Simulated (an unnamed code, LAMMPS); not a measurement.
# Molecular dynamics of glassy 80GeO2-20CaO (mol %) (98 atoms), part 3 of 3

Aim: follow glassy 80GeO2-20CaO (mol %) (98 atoms) for a short time with forces from DFT, then look at structure and electrons in the last frame.

unnamed code; Kohn-Sham DFT, PBE, PAW (set soft_2), plane waves.

The cell: 28 Ge, 7 Ca and 63 O. The quench rate of 50 K/ps is orders of magnitude faster than experiment. The network of bonds at the start is that of the classical potential that made the cell. Only the Γ point is sampled, in a cell whose shortest periodic width is 11 Å.

So far, density (g/cm³): step 5 (distances and neighbours late in the run) 3.75.

## (6) Single point at the last frame

The last frame is solved again with fuller output, to read the electronic structure of a thermally displaced geometry.

input.yaml reads:

```yaml
crystal:
  lattice:
    - [11.37166, 0.0, 0.0]
    - [0.0, 11.37166, 0.0]
    - [0.0, 0.0, 11.37166]
  atoms:
    - { symbol: Ge, position: [0.65381, 0.51311, 0.09641] }
    - { symbol: Ge, position: [0.36879, 0.93998, 0.58369] }
    - { symbol: Ge, position: [0.92973, 0.74907, 0.47663] }
    - { symbol: Ge, position: [0.31368, 0.39148, 0.81597] }
    - { symbol: Ge, position: [0.56523, 0.37897, 0.6465] }
    - { symbol: Ge, position: [0.51606, 0.9957, 0.09021] }
    - { symbol: Ge, position: [0.13201, 0.81496, 0.87988] }
    - { symbol: Ge, position: [0.94713, 0.73045, 0.0708] }
    - { symbol: Ge, position: [0.53555, 0.7393, 0.2404] }
    - { symbol: Ge, position: [0.23519, 0.621, 0.69189] }
    - { symbol: Ge, position: [0.57304, 0.13111, 0.47974] }
    - { symbol: Ge, position: [0.28874, 0.59851, 0.25456] }
    - { symbol: Ge, position: [0.07978, 0.02826, 0.68304] }
    - { symbol: Ge, position: [0.79651, 0.01415, 0.59116] }
    - { symbol: Ge, position: [0.59675, 0.81532, 0.67927] }
    - { symbol: Ge, position: [0.13472, 0.30009, 0.59724] }
    - { symbol: Ge, position: [0.29454, 0.19697, 0.04338] }
    - { symbol: Ge, position: [0.62837, 0.2214, 0.21166] }
    - { symbol: Ge, position: [0.46854, 0.62003, 0.49325] }
    - { symbol: Ge, position: [0.06715, 0.46753, 0.16141] }
    - { symbol: Ge, position: [0.80929, 0.8732, 0.2594] }
    - { symbol: Ge, position: [0.88606, 0.13981, 0.27229] }
    - { symbol: Ge, position: [0.71819, 0.85417, 0.92539] }
    - { symbol: Ge, position: [0.97492, 0.6341, 0.71189] }
    - { symbol: Ge, position: [0.9357, 0.45652, 0.41795] }
    - { symbol: Ge, position: [0.19351, 0.83304, 0.40965] }
    - { symbol: Ge, position: [0.02319, 0.22655, 0.03004] }
    - { symbol: Ge, position: [0.79626, 0.13269, 0.86451] }
    - { symbol: Ca, position: [0.55634, 0.30992, 0.92889] }
    - { symbol: Ca, position: [0.3511, 0.33918, 0.36276] }
    - { symbol: Ca, position: [0.74602, 0.56209, 0.86884] }
    - { symbol: Ca, position: [0.14485, 0.13784, 0.33617] }
    - { symbol: Ca, position: [0.86272, 0.34607, 0.66823] }
    - { symbol: Ca, position: [0.41982, 0.68398, 0.93411] }
    - { symbol: Ca, position: [0.24786, 0.87422, 0.13441] }
    - { symbol: O, position: [0.55161, 0.22879, 0.60494] }
    - { symbol: O, position: [0.33599, 0.57771, 0.59278] }
    - { symbol: O, position: [0.38317, 0.67558, 0.15603] }
    - { symbol: O, position: [0.32391, 0.80998, 0.49774] }
    - { symbol: O, position: [0.2175, 0.00112, 0.5964] }
    - { symbol: O, position: [0.22752, 0.76336, 0.74107] }
    - { symbol: O, position: [0.94178, 0.96698, 0.61941] }
    - { symbol: O, position: [0.59638, 0.90223, 0.9869] }
    - { symbol: O, position: [0.02425, 0.5966, 0.06932] }
    - { symbol: O, position: [0.01979, 0.72253, 0.83506] }
    - { symbol: O, position: [0.28988, 0.2106, 0.19706] }
    - { symbol: O, position: [0.51337, 0.73538, 0.39587] }
    - { symbol: O, position: [0.66706, 0.17449, 0.93487] }
    - { symbol: O, position: [0.65467, 0.7572, 0.81444] }
    - { symbol: O, position: [0.10533, 0.9762, 0.81958] }
    - { symbol: O, position: [0.04552, 0.17649, 0.64473] }
    - { symbol: O, position: [0.45248, 0.03309, 0.48362] }
    - { symbol: O, position: [0.66419, 0.84656, 0.2312] }
    - { symbol: O, position: [0.71508, 0.07503, 0.43654] }
    - { symbol: O, position: [0.05945, 0.37896, 0.04075] }
    - { symbol: O, position: [0.67434, 0.94375, 0.63008] }
    - { symbol: O, position: [0.36127, 0.51793, 0.37818] }
    - { symbol: O, position: [0.82297, 0.9768, 0.88231] }
    - { symbol: O, position: [0.89991, 0.7583, 0.21721] }
    - { symbol: O, position: [0.19593, 0.70812, 0.30703] }
    - { symbol: O, position: [0.87212, 0.73144, 0.64503] }
    - { symbol: O, position: [0.54298, 0.46505, 0.51955] }
    - { symbol: O, position: [0.80998, 0.42442, 0.49411] }
    - { symbol: O, position: [0.19963, 0.94765, 0.31513] }
    - { symbol: O, position: [0.83678, 0.00539, 0.19827] }
    - { symbol: O, position: [0.17111, 0.14124, 0.98095] }
    - { symbol: O, position: [0.20186, 0.35038, 0.72839] }
    - { symbol: O, position: [0.5313, 0.2141, 0.34214] }
    - { symbol: O, position: [0.62441, 0.60212, 0.21965] }
    - { symbol: O, position: [0.45268, 0.87095, 0.18111] }
    - { symbol: O, position: [0.27031, 0.8192, 0.9581] }
    - { symbol: O, position: [0.78429, 0.4872, 0.04227] }
    - { symbol: O, position: [0.10049, 0.56334, 0.63908] }
    - { symbol: O, position: [0.29676, 0.54733, 0.8292] }
    - { symbol: O, position: [0.96401, 0.61474, 0.40466] }
    - { symbol: O, position: [0.22032, 0.47373, 0.19763] }
    - { symbol: O, position: [0.80329, 0.73262, 0.98277] }
    - { symbol: O, position: [0.06597, 0.81474, 0.49166] }
    [... 14 atom lines left out ...]
    - { symbol: O, position: [0.89896, 0.22392, 0.93287] }
    - { symbol: O, position: [0.34329, 0.32106, 0.95263] }
    - { symbol: O, position: [0.80347, 0.83505, 0.4334] }
    - { symbol: O, position: [0.45876, 0.88869, 0.71639] }
    - { symbol: O, position: [0.77595, 0.24795, 0.25047] }
    - { symbol: O, position: [0.61588, 0.07977, 0.16492] }
kpoints:
  mp_grid: { grid: [1, 1, 1] }
hamiltonian:
  xc: pbe
scf:
  occupations: { method: gaussian, width: 0.05 }
output:
  forces: true
  stress: true
  populations: true
  dos:
    method: { smearing: { sigma: 0.15 } }
    de: 0.1
    projected: { site_lists: { Ca: [Ca], Ge: [Ge], O: [O] } }
  eigenvalues: true
  write_density: true
  write_potential: true
  volumetric_format: npy
```

Started as:

```bash
> dft run input.yaml --threads 4 --pin off --max-ram 8192MiB --backend cpu --events-out ev --progress --plain --runs-dir out
```

Numbers of over 12 decimals in the logs are rounded to 6 here.

The program printed:

```text
[...]
Crystal: 98 atoms, lattice volume = 1470.522 Å³
Basis set: ecut = 420 eV, 28671 PW (Γ), exchange–correlation on 160×160×160 points (8 copies of the dense FFT grid, shifted against one another)
Bands: 518, of which v1, the nominal top of the filled ones, is band 420 counted from 1 (419 counted from 0)
Symmetry: 1 space group operations
[...]
k-points: 1
[...]
SCF iter   1: F=—  HF=-168729.839860 eV  |F-HF|=—  |Δ(HF+E_count)|=         —  Δρ=3.24e-3  dr2=1.86e-1  ethr=1.77e-3  ⟨swp⟩=6.0  Hψ=2015  notcnv=0  defer=67
[...]
SCF iter  10: F=-168729.828123 eV  HF=-168729.828123 eV  |F-HF|=1.68e-8  |Δ(HF+E_count)|=   1.36e-7  Δρ=1.77e-6  dr2=4.71e-8  ethr=1.19e-11  ⟨swp⟩=17.0  Hψ=4161  notcnv=0
SCF 1 converged in 10 iterations: F = -168729.828123 eV  dr2 = 4.71e-8
[...]
SCF converged after 10 iterations
Free energy (F): -168729.828123 eV
[...]
Internal energy: -168729.828123 eV  (E = F + TS)
E sigma→0 (E₀):  -168729.828123 eV
Fermi energy:    5.271346 eV
[...]
--- Forces (eV/Å), atoms counted from 1 ---
  atom   1  Ge    -2.87307096    -0.37096771     1.32724291
  atom   2  Ge    -1.07582396    -0.52017092     0.51084118
  atom   3  Ge    -2.16420784    -0.96247732     1.98545579
  atom   4  Ge    -0.47199361     1.51078856     0.71721095
  atom   5  Ge    -0.74311564     1.21798325    -0.26861798
  atom   6  Ge    -1.09575833    -2.26166158     0.31291082
  atom   7  Ge     2.09377912     1.34667512    -1.69762926
  atom   8  Ge    -1.89164044    -1.48791778    -0.34666110
  atom   9  Ge     1.13700381     0.53193884    -0.34030920
  atom  10  Ge    -0.58646360     0.58877813     0.87908059
  atom  11  Ge    -0.01539805     1.51570260    -1.03409166
  atom  12  Ge     2.11526431    -0.01653520     1.96831028
  atom  13  Ge     0.07252966    -0.25468520    -1.97984945
  atom  14  Ge     2.87645459     2.71795956    -1.16200716
[...]
atom  97  O     -0.43739912    -0.10143966    -0.32545344
  atom  98  O     -0.06595504    -0.82958441    -0.67282536
  max |Σ_I F_I| component: 6.30e-5 eV/Å
--- Stress (GPa, compression-positive) ---
        1.330762       1.636040      -0.993373
        1.636039      -1.045941       2.029558
       -0.993373       2.029558      -1.475693
  P = ⅓ Tr σ = -0.3970 GPa (-3.970 kbar)
--- Band table (eV) ---
[...]
--- Löwdin populations: 98 sites ---
  site symbol       q [e]
     0     Ge     12.5816
     1     Ge     12.5007
     2     Ge     12.5057
[...]
97      O      6.6925
  spilling = 0.006484 (of n_electrons = 840.000000)
```

Wall time 33 s (4 threads of Arm Neoverse V2, shared host); peak memory 2.3 GiB.

Read from the output:

```yaml
free_energy: -168729.8281 eV
free_energy_per_atom: -1721.7329 eV/atom
scf_cycles: 10
pressure: -0.397 GPa
r_m_s_force_component: 1.273 eV/Å
longest_force: 4.996 eV/Å
fermi_energy: 5.271 eV
spacing_of_highest_filled_and_lowest_empty_level: 1.182 eV
spilling_of_the_projection: 0.006484
```

Neighbours are counted within 2.27 Å (O-Ge), 3.02 Å (O-Ca), the cutoffs taken from the dynamics.

Length of the force by element and coordination:

```
element  coordination  atoms  mean length of the force (eV/Å)  spread  least   most
     Ca           all      7                             1.11   0.749  0.400   2.26
     Ca             4      1                            0.475       0  0.475  0.475
     Ca             5      2                             1.43   0.832  0.593   2.26
     Ca             6      3                             1.36   0.647  0.743   2.25
     Ca             7      1                            0.400       0  0.400  0.400
     Ge           all     28                             2.56   0.972   1.21   5.00
     Ge             4     25                             2.56   0.979   1.21   5.00
     Ge             5      3                             2.57   0.909   1.30   3.39
      O           all     63                             1.74    1.00  0.268   4.26
      O             2     38                             1.88   0.999  0.533   4.26
      O             3     22                             1.59    1.03  0.268   3.87
      O             4      3                             1.12  0.0956  0.989   1.21
```

Löwdin charges by element and coordination (they lack the spilled electrons, 0.056 e an atom on average):

```
element  coordination  atoms  mean charge (e)  spread   least    most
     Ca           all      7             1.78  0.0092    1.77    1.79
     Ca             4      1             1.77       0    1.77    1.77
     Ca             5      2             1.78  0.0064    1.77    1.78
     Ca             6      3             1.78  0.0116    1.77    1.79
     Ca             7      1             1.78       0    1.78    1.78
     Ge           all     28             1.50  0.0373    1.42    1.59
     Ge             4     25             1.51  0.0387    1.42    1.59
     Ge             5      3             1.48  0.0118    1.47    1.50
      O           all     63           -0.779  0.0962   -1.04  -0.664
      O             2     38           -0.733  0.0612  -0.953  -0.664
      O             3     22           -0.836  0.0906   -1.02  -0.738
      O             4      3           -0.946  0.0912   -1.04  -0.824
```

Density of states as counts of states in windows of 1 eV (from the Fermi level), total and the larger projections:

```
from (eV)  to (eV)  total   O p  Ge p  Ge s
      -10       -9   13.6   7.6   0.7   4.3
       -9       -8   15.8   9.1   1.3   3.9
       -8       -7   13.4   8.2   1.5   2.5
       -7       -6   24.3  17.2   5.2   0.9
       -6       -5   40.2  29.5   7.5   1.0
       -5       -4   45.8  37.1   5.2   0.6
       -4       -3   71.9  64.5   3.7   0.4
       -3       -2   86.1  81.4   1.7   0.2
       -2       -1   49.8  47.5   0.7   0.1
       -1        0    8.2   7.8   0.1   0.0
        0        1    2.0   0.6   0.1   0.8
        1        2    4.3   1.5   0.4   1.7
        2        3   15.7   5.3   2.2   6.0
        3        4   15.4   4.6   2.7   5.3
        4        5   23.2   5.0   5.8   4.8
```

Between -26 and -10 eV lie 454 more states.

The levels nearest the highest filled one (over half full), pooled over k-points and spins:

```
level less the highest filled one (eV)  occupation
                                -0.533           2
                                -0.411           2
                                -0.292           2
                                -0.242           2
                                -0.167           2
                                     0           2
                                  1.18           0
                                  2.13           0
                                  2.46           0
                                  2.73           0
                                  2.81           0
                                  2.93           0
```

Electrostatic potential energy in the ac plane at fractional y = 0.138, with atoms of Ge and Ca and O within 0.2 Å of it. With pseudopotentials it is smooth inside the atoms' cores, unlike the true potential.

Ten even steps from '0' (-34 eV) to '9' (11 eV), each cell a mean:
```
88871004777889999999745888889998
99997458999999999999412643368899
99999999999999999999866410026899
99999999999999999999998410026899
99999999999999999999998742358999
99999999999999999999999985479999
98889999999999999999999960028999
63478999999999999999999961028999
41278999999999999999999997689999
86789999999999999888999998899999
99999999999999987545789999999999
99999999999999974101378999999999
99999999999999973000268899999999
69877788999999986312577799999622
48731147899999998767889999998300
78500015899999999989999999754323
88610026899999999998889997410137
88864468999999999987778997300026
57988889999999999886568998621244
04999999999999999875478999877751
37999999888999999886789999999984
88899998655789999999999999999998
77888777423578999999999999999988
67783014434688999999999999999987
```
Columns run along a (11.4 Å; values clipped at the 3rd and 97th percentile), rows up along c (11.4 Å). Atoms in or near the plane, at fractional coordinates: Ge at (0.57, 0.48), Ge at (0.89, 0.27), Ge at (0.80, 0.86), Ca at (0.14, 0.34), O at (0.17, 0.98), O at (0.81, 0.70), O at (0.96, 0.39).

Valence density in the ac plane at fractional y = 0.138, with atoms of Ge and Ca and O within 0.2 Å of it. It is the smooth field of the valence electrons, not physical close to the nuclei.

Ten steps, logarithmic in the rise over the least value, from '_' (0 e/Å³) to '@' (33 e/Å³), each cell a mean:
```
____..::++****--..........____________..--==--::..____......____
______..--==--::______________________::==++==--::--::::......__
__________....________________________..::------**%%%%--....____
__________________________________________....::**@@%%--..______
______________________________________________..::==--::________
________________________________________________::----::..______
........______________________________________..--++**++::______
--==--::..____________________________________..--++**++::____..
--++==::..______________________________________..::--::..____..
::--::..__________________________......______________________..
________________________________....::::..______________________
______________________________..::++%%**--......________________
..____________________________..::##@@%%--::::::..________......
--..____....____________________..--++==::::::::::______..--++++
==::..--====--..________________..................______::==****
::..::++****==::______________....::....______________..::--====
..__::==++++==..________________......____________..::++%%**--::
......::::::..______________________......________..::##@@%%--..
--::..__________..::..______________..::::....____....--++==----
++==..________....::....__________..::----::..__________....--++
==--..__________......____________..::----::______________..::==
....__________............____________....__________________....
..........::::::::--::::::..____________________________________
......::==++++--::::::::::..____________......__________________
```
Columns run along a (11.4 Å), rows up along c (11.4 Å). Atoms in or near the plane, at fractional coordinates: Ge at (0.57, 0.48), Ge at (0.89, 0.27), Ge at (0.80, 0.86), Ca at (0.14, 0.34), O at (0.17, 0.98), O at (0.81, 0.70), O at (0.96, 0.39).

Mean Löwdin charges: Ca +1.78, Ge +1.50, O -0.78 e (they miss 0.65 % of the electrons, so they add up to more than the cell's charge).

Local excerpt of 14 atoms (numbers count through the whole input) about Ge7, which has 5 bonded neighbours where the commonest count for Ge is 4; x, y, z are measured from there.

```
atom      x      y      z  distance (Å)  bonds  Löwdin charge (e)     Fx     Fy  Fz (eV/Å)
 Ge7   0.00   0.00   0.00          0.00      5               1.50   2.09   1.35      -1.70
 O45  -1.28  -1.05  -0.51          1.73      2              -0.75  -0.95  -0.96      -0.50
 O71   1.57   0.05   0.89          1.81      3              -1.02  -0.48  -0.55      -0.52
 O88  -0.97   0.13   1.57          1.85      3              -0.79   1.42   2.56       1.01
 O50  -0.30   1.83  -0.69          1.98      2              -0.71   0.06  -1.44       1.55
 O41   1.09  -0.59  -1.58          2.00      2              -0.77   0.03   0.90       0.36
 Ge8  -2.10  -0.96   2.17          3.17      4               1.56  -1.89  -1.49      -0.35
Ca35   1.32   0.67   2.89          3.25      7               1.78   0.11   0.01       0.38
Ge10   1.17  -2.21  -2.14          3.29      4               1.49  -0.59   0.59       0.88
Ge24  -1.79  -2.06  -1.91          3.33      4               1.43   0.25  -1.28       1.71
Ge13  -0.59   2.43  -2.24          3.35      4               1.56   0.07  -0.25      -1.98
 O44  -1.23  -2.48   2.15          3.51      2              -0.70   0.60  -1.08       1.46
 O74   1.87  -3.04  -0.58          3.62      3              -0.82  -0.03  -0.16       0.46
Ca34   3.27  -1.49   0.62          3.65      4               1.77  -0.46   0.08       0.08
```

The column of bonds counts only the pairs O-Ge within 2.27 Å, O-Ca within 3.02 Å; other neighbours, such as metal atoms beside each other in a compound, aren't counted, and periodic images can show an atom twice.

## (7) What came out

| Quantity | Value |
| --- | --- |
| mean temperature, second half | 813 K |
| temperature swing, second half | 44.07 K |
| free energy per atom | -1721.7329 eV/atom |
| pressure | -0.397 GPa |
| r.m.s. force component | 1.273 eV/Å |
| gap (highest filled to lowest empty level) | 1.182 eV |
| wall time of the 3 DFT runs | 41 min |

**Reading.** Over the second half of 160 fs the temperature averages 813 K with swings of 44 K r.m.s. The count of bonds goes from 152 in the first frame to 154 in the last, by one set of cutoffs: 0 pairs passed out of them and 2 came within. The run spans 0.16 ps, too short for its means to be equilibrium values. With the cutoffs above, 43 % of Ca atoms have 6, 89 % of Ge atoms have 4 and 60 % of O atoms have 2 bonded neighbours. 82 % of the oxygens bridge two formers (Ge) and 18 % are non-bridging. The highest filled and lowest empty levels differ by 1.18 eV (at Γ alone); a semilocal functional tends to put such gaps too low. In a disordered cell it changes from sample to sample, and tail or defect levels can set it.

What to keep in mind: The network of bonds at the start is that of the classical potential that made the cell; in DFT 0 of its 152 bonded pairs passed out of the cutoffs and 2 came within them. The pressure of a single frame lacks the kinetic term, about 0.75 GPa here.

[Logs are printed without paths, hosts, clocks, repeated set-up lines and the standing remarks that a program may print on its own settings, such as how far it seeks lower states.]

[Hosts, paths, dates, database ids (printed as entryN), source tags and the programs' standing remarks are cut or masked in the printed files.]
